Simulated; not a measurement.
**MnSe (P4/nmm): Hubbard U and Hund's J by constrained RPA**

Aim: U, U′ and J for the Mn d shell of MnSe (P4/nmm).

Main program and level: unnamed code; non-magnetic LDA, then constrained RPA, plane waves, PAW.

### 1. The starting structure

Symmetry: P4/nmm, No. 129, tetragonal system. The conventional cell has a = 3.613 Å, b = 3.613 Å, c = 6.246 Å, α = 90.00°, β = 90.00°, γ = 90.00°. Nearest to Mn lie 4 Se at 2.39 Å and 4 Mn at 2.55 Å. Nearest to Se lie 4 Mn at 2.39 Å. Farther neighbours and most contacts between anions are not listed.

The cell and positions are those that the Materials Project relaxed with its own functionals (PBE, PBE+U or r2SCAN), kept fixed. At the settings of the band run the largest force is still 1.35 eV/Å. The default PAW set here is soft_2. Its files were made with PBE.

### 2. LDA bands and orbital weights

This step: DFT, LDA, plane waves, PAW.

input.yaml

```yaml
crystal:
  lattice:
    - [0.0, -2.55498115, -2.55498115]
    - [0.0, -2.55498115, 2.55498115]
    - [-6.246356, 0.0, 0.0]
  atoms:
    - { symbol: Mn, position: [0.0, 0.0, 0.0] }
    - { symbol: Mn, position: [0.5, 0.5, 0.0] }
    - { symbol: Se, position: [0.5, 0.0, 0.750317] }
    - { symbol: Se, position: [0.0, 0.5, 0.249683] }
kpoints:
  mp_grid: { grid: [8, 8, 4] }
  band_path:
    path:
      - [[0.0, 0.0, 0.0], [0.0, 0.5, 0.0], [0.5, 0.5, 0.0], [0.0, 0.0, 0.0], [0.0, 0.0, 0.5], [0.0, 0.5, 0.5], [0.5, 0.5, 0.5], [0.0, 0.0, 0.5]]
      - [[0.0, 0.5, 0.0], [0.0, 0.5, 0.5]]
      - [[0.5, 0.5, 0.0], [0.5, 0.5, 0.5]]
    npoints: 10
hamiltonian:
  xc: lda
scf:
  occupations: { method: gaussian, width: 0.08 }
  n_extra_bands: 24
  max_iter: 150
output:
  eigenvalues: true
  forces: true
  stress: true
  fatbands: true
  write_density: true
  write_potential: true
  elf: true
  volumetric_format: npy
```

Run with:

```
> dft run input.yaml --threads 4 --pin off --max-ram 9216MiB --backend cpu --events-out ev --progress --plain --runs-dir out
```

Numbers of over 12 decimals in the logs are rounded to 6 here.

The program printed:

```text
scf.n_extra_bands = 24 over 31 filled bands (N_el = 62.0): the run solves 55 bands
Engine: dft, aarch64-unknown-linux-gnu
Pseudopotentials: kind: paw
Pseudopotential: Mn, paw, valence charge 15, recommended cutoff 420 eV (normal), Mn.paw
Pseudopotential: Se, paw, valence charge 16, recommended cutoff 420 eV (normal), Se.paw
Functional definition: SPW92
  exchange = slater_x
  correlation = pw_c
Crystal: 4 atoms, lattice volume = 81.552 Å³
Basis set: ecut = 420 eV, 1573 PW (Γ)
Bands: 55, of which v1, the nominal top of the filled ones, is band 31 counted from 1 (30 counted from 0)
Symmetry: 16 space group operations
Space group: P4/nmm (ITA 129), of the structure as read, at distance tolerance 4.3e-5 Å
k-points: 45 of 256
Non-local potential: Mn, projectors of the file, l = 0: 3, l = 1: 2, l = 2: 3, l = 3: 1
Non-local potential: Se, projectors of the file, l = 0: 2, l = 1: 2, l = 2: 3, l = 3: 1
PAW form: soft (Blöchl's): semilocal exchange-correlation on the pseudo side does not see the compensation charge
PAW frozen core: Mn, regenerated for the run's functional, and the local potential with it (the file was generated under x = pbe(κ = 0.804, μ = 0.219515), c = pbe(β = 0.066725))
PAW frozen core: Se, regenerated for the run's functional, and the local potential with it (the file was generated under x = pbe(κ = 0.804, μ = 0.219515), c = pbe(β = 0.066725))
PAW one-centre angular grid: Mn, 590 points (default); XC on 64 Gauss nodes
PAW one-centre angular grid: Se, 590 points (default); XC on 64 Gauss nodes
Initial density: superposition of atomic densities (neutral atoms: chi_scale 0, normalization atom), corrected by the library's trained network
Initial wavefunctions: pseudopotential atomic-orbital guess
Functional: x = slater, c = lda
SCF iter   1: F=—  HF=-18449.911393 eV  |F-HF|=—  |Δ(HF+E_count)|=         —  Δρ=1.06e-2  dr2=3.91e-2  ethr=1.77e-3  ⟨swp⟩=5.7  Hψ=10306  notcnv=0  defer=326
preconditioner: auto → LDOS  [insulator: Δε(μ)=0.126 eV  Ē_g=14.243 eV  σ=0.080 eV  W_gap=0.71  n_scr=20 (ndim 8)  ℏωp=21.0 eV  f_vac=0.186  D(μ)=3.33/eV (n_scr^D=36)  ε∞_Penn≈3.2  β→1.0]
SCF iter   2: F=—  HF=-18449.921924 eV  |F-HF|=—  |Δ(HF+E_count)|=   1.05e-2  Δρ=1.31e-2  dr2=6.77e-2  ethr=6.31e-5  ⟨swp⟩=2.3  Hψ=4567  notcnv=0  defer=809
SCF iter   3: F=—  HF=-18449.901683 eV  |F-HF|=—  |Δ(HF+E_count)|=   2.02e-2  Δρ=3.07e-3  dr2=4.90e-3  ethr=6.31e-5  ⟨swp⟩=2.0  Hψ=3332  notcnv=0  defer=809
SCF iter   4: F=—  HF=-18449.901025 eV  |F-HF|=—  |Δ(HF+E_count)|=   6.58e-4  Δρ=7.43e-4  dr2=1.46e-3  ethr=7.91e-6  ⟨swp⟩=2.0  Hψ=1955  notcnv=0  defer=809
SCF iter   5: F=—  HF=-18449.900760 eV  |F-HF|=—  |Δ(HF+E_count)|=   2.66e-4  Δρ=1.17e-4  dr2=1.04e-5  ethr=2.36e-6  ⟨swp⟩=2.0  Hψ=1987  notcnv=0  defer=809
SCF iter   6: F=—  HF=-18449.900761 eV  |F-HF|=—  |Δ(HF+E_count)|=   1.42e-6  Δρ=1.69e-5  dr2=2.23e-7  ethr=1.67e-8  ⟨swp⟩=2.8  Hψ=3088  notcnv=0  defer=809
SCF iter   7: F=-18449.900761 eV  HF=-18449.900761 eV  |F-HF|=8.81e-9  |Δ(HF+E_count)|=   3.25e-8  Δρ=5.19e-6  dr2=1.37e-8  ethr=1.61e-10  ⟨swp⟩=15.8  Hψ=20248  notcnv=0
SCF 1 converged in 7 iterations: F = -18449.900761 eV  dr2 = 1.37e-8
  greatest PAW one-centre occupation: 1.000 electrons in one spin orbital (limit 2), on the Mn atom at site 1 (counted from 0), in its partial waves of l = 1
NSCF: frozen V_eff on 93 k-points
SCF converged after 7 iterations
Free energy (F): -18449.900761 eV
Harris-Foulkes:  -18449.900761 eV  (|F-HF|=8.81e-9)
Internal energy: -18449.888212 eV  (E = F + TS)
E sigma→0 (E₀):  -18449.894487 eV
Entropy (-TS):   -0.012549 eV (-3.137 meV/atom)
Fermi energy:    9.634217 eV
--- Per-component energies (eV) ---
  E_band       = -1367.419462
  E_kinetic    = 854.972497
  E_local      = -11532.813922  (includes V_loc(G=0)·N_el)
  E_nonlocal   = -687.140510
  E_hartree    = 5329.766172
  E_xc         = -434.374863
  E_vxc        = -489.410067  (∫ρ·V_xc dr)
  E_paw        = -6139.231690  (= ΣΔE_a)
  E_vpaw       = -172.556523  (= ΣTr[D̂ρ^β])
  E_aug_tail   = -0.001175  (compensation charges beyond the density's cutoff)
  E_ewald      = -5846.267351
  E_core_change = 5.202631  (= ΣΔE_core)
  E_smearing   = -0.012549  (= −TS)
  E_closure    = -0.000000  (closes the sum)
  Σ components = -18449.900761   (vs F -18449.900761, Δ=0.00e0)
--- Forces (eV/Å), atoms counted from 1 ---
  atom   1  Mn    -0.00000000    -0.00000000     0.00000000
  atom   2  Mn     0.00000000    -0.00000000    -0.00000000
  atom   3  Se    -1.35357859     0.00000000     0.00000000
  atom   4  Se     1.35357859    -0.00000000    -0.00000000
  max |Σ_I F_I| component: 2.22e-16 eV/Å
--- Stress (GPa, compression-positive) ---
      -10.023186      -0.000000       0.000000
       -0.000000     -11.282957       0.000000
        0.000000       0.000000     -11.282957
  P = ⅓ Tr σ = -10.8630 GPa (-108.630 kbar)
--- Band table (eV; the first three rows and the last of 45) ---
  k-point 0: bands = [... 27 lower, 8.5933, 9.2925, 9.9096, 10.2187, 10.2187, 10.4552, 11.3771, 11.9782, ... 20 higher]
  k-point 1: bands = [... 27 lower, 8.6891, 9.3070, 9.5069, 10.2509, 10.2509, 10.4550, 11.3771, 11.8038, ... 20 higher]
  k-point 2: bands = [... 27 lower, 8.9593, 9.0238, 9.3216, 10.2909, 10.2909, 10.4548, 11.3771, 11.6290, ... 20 higher]
  k-point 44: bands = [... 27 lower, 7.8283, 8.0039, 8.0039, 9.3735, 9.3735, 9.8745, 9.8745, 11.4852, ... 20 higher]
```

Run time: 9.6 s. Hardware: 4 threads of Arm Neoverse V1, shared host; peak memory 0.55 GiB.

Numbers from this step:

- pressure: -10.86 GPa

The electronic bands at the labelled points (eV, zero at the Fermi level):

```csv
point,band 29,band 30,band 31,band 32,band 33,band 34,band 35,band 36
Γ,-0.34,0.28,0.58,0.58,0.82,1.74,2.34,2.34
halfway,-0.95,-0.10,0.19,0.29,1.14,1.27,1.50,2.22
X,-0.98,-0.98,-0.42,-0.42,0.89,0.89,1.79,1.79
halfway,-1.36,-1.36,-0.08,-0.08,0.58,0.58,1.49,1.49
M,-1.50,-1.50,-0.17,-0.17,0.24,0.24,1.59,1.59
halfway,-1.08,-0.74,0.11,0.12,1.04,1.24,1.24,1.60
Γ,-0.34,0.28,0.58,0.58,0.82,1.74,2.34,2.34
halfway,-0.33,-0.13,0.62,0.62,0.82,1.74,2.17,2.17
Z,-0.61,-0.31,0.66,0.66,0.82,1.74,1.99,1.99
halfway,-0.88,-0.07,0.21,0.30,0.93,1.46,1.61,2.00
R,-1.04,-1.04,-0.43,-0.43,1.46,1.46,1.83,1.83
halfway,-1.33,-1.33,-0.10,-0.10,0.57,0.57,1.89,1.89
A,-1.63,-1.63,-0.26,-0.26,0.24,0.24,1.85,1.85
halfway,-1.09,-0.71,0.10,0.12,0.71,0.95,1.78,2.00
Z,-0.61,-0.31,0.66,0.66,0.82,1.74,1.99,1.99
jump to X,-0.98,-0.98,-0.42,-0.42,0.89,0.89,1.79,1.79
halfway,-1.03,-1.03,-0.43,-0.43,1.14,1.14,1.81,1.81
R,-1.04,-1.04,-0.43,-0.43,1.46,1.46,1.83,1.83
jump to M,-1.50,-1.50,-0.17,-0.17,0.24,0.24,1.59,1.59
halfway,-1.57,-1.57,-0.22,-0.22,0.24,0.24,1.73,1.73
A,-1.63,-1.63,-0.26,-0.26,0.24,0.24,1.85,1.85
```

Of the projections kept (Mn 3d, Se 4p), the largest for each band there; the rest of the weight can lie on other orbitals:

```csv
point,band 29,band 30,band 31,band 32,band 33,band 34,band 35,band 36
Γ,Mn 3d 0.92,Se 4p 0.61,Mn 3d 0.83,Mn 3d 0.83,Mn 3d 1.00,Mn 3d 1.00,Se 4p 0.58,Se 4p 0.58
X,Mn 3d 0.90,Mn 3d 0.90,Mn 3d 0.97,Mn 3d 0.97,Mn 3d 0.65,Mn 3d 0.65,Se 4p 0.50,Se 4p 0.50
M,Mn 3d 0.57,Mn 3d 0.57,Mn 3d 0.92,Mn 3d 0.92,Mn 3d 1.00,Mn 3d 1.00,Mn 3d 0.80,Mn 3d 0.80
Γ,Mn 3d 0.92,Se 4p 0.61,Mn 3d 0.83,Mn 3d 0.83,Mn 3d 1.00,Mn 3d 1.00,Se 4p 0.58,Se 4p 0.58
Z,Mn 3d 0.72,Mn 3d 0.92,Mn 3d 0.81,Mn 3d 0.81,Mn 3d 1.00,Mn 3d 1.00,Se 4p 0.55,Se 4p 0.55
R,Mn 3d 0.97,Mn 3d 0.97,Mn 3d 0.97,Mn 3d 0.97,Mn 3d 0.56,Mn 3d 0.56,Mn 3d 0.50,Mn 3d 0.50
```

Electrostatic potential energy in the ac plane at fractional y = 0.000, with atoms of Mn and Se within 0.2 Å of it. With pseudopotentials it is smooth inside the atoms' cores, unlike the true potential.

Ten even steps from '0' (-42 eV) to '9' (14 eV), each cell a mean:
```
00168999988410
01478887888631
45687655678764
88886556556888
99875677655899
99975678765899
99975677755899
99986566656899
99997655568999
99999887889999
99999999999999
99999999999999
99999999999999
99999999999999
99999999999999
99999999999999
99999999999999
99999999999999
99999999999999
88999999999988
56789999999876
12478999998631
00268999998510
00158999998400
```
Columns run along a (3.6 Å; values clipped at the 3rd and 97th percentile), rows up along c (6.2 Å). Atoms in or near the plane, at fractional coordinates: Mn at (0.00, 0.00), Se at (0.50, 0.75).

Valence density in the ac plane at fractional y = 0.000, with atoms of Mn and Se within 0.2 Å of it. It is the smooth field of the valence electrons, not physical close to the nuclei.

Ten steps, logarithmic in the rise over the least value, from '_' (0 e/Å³) to '@' (39 e/Å³), each cell a mean:
```
%%##++::..............--**##
**++--::..............::==**
----::....::::::::::....::--
........::--++++==--::......
__......::++##%%##==::....__
____....--**@@@@%%++::....__
______..--++%%@@##==::..____
______..::==++**++--::..____
________..::------::..______
__________..........________
____________________________
____________________________
____________________________
____________________________
____________________________
____________________________
____________________________
____________________________
____________________________
....______________________..
::::..__________________..::
**++--..______________..--++
%%##++::..__________..--++##
@@%%**::..________....--**%%
```
Columns run along a (3.6 Å), rows up along c (6.2 Å). Atoms in or near the plane, at fractional coordinates: Mn at (0.00, 0.00), Se at (0.50, 0.75).

(Continued in part 2 of 2.)

[Paths, hosts, dates, memory and timing lines, banners, echoed tables and standing remarks are left out of the program output.]

[Logs are printed without paths, hosts, clocks, repeated set-up lines and the standing remarks that a program may print on its own settings, such as how far it seeks lower states.]

[Runs of the session that timed out or met a known fault of the program may be left out.]

[Hosts, paths, dates, database ids (printed as entryN), source tags and the programs' standing remarks are cut or masked in the printed files.]
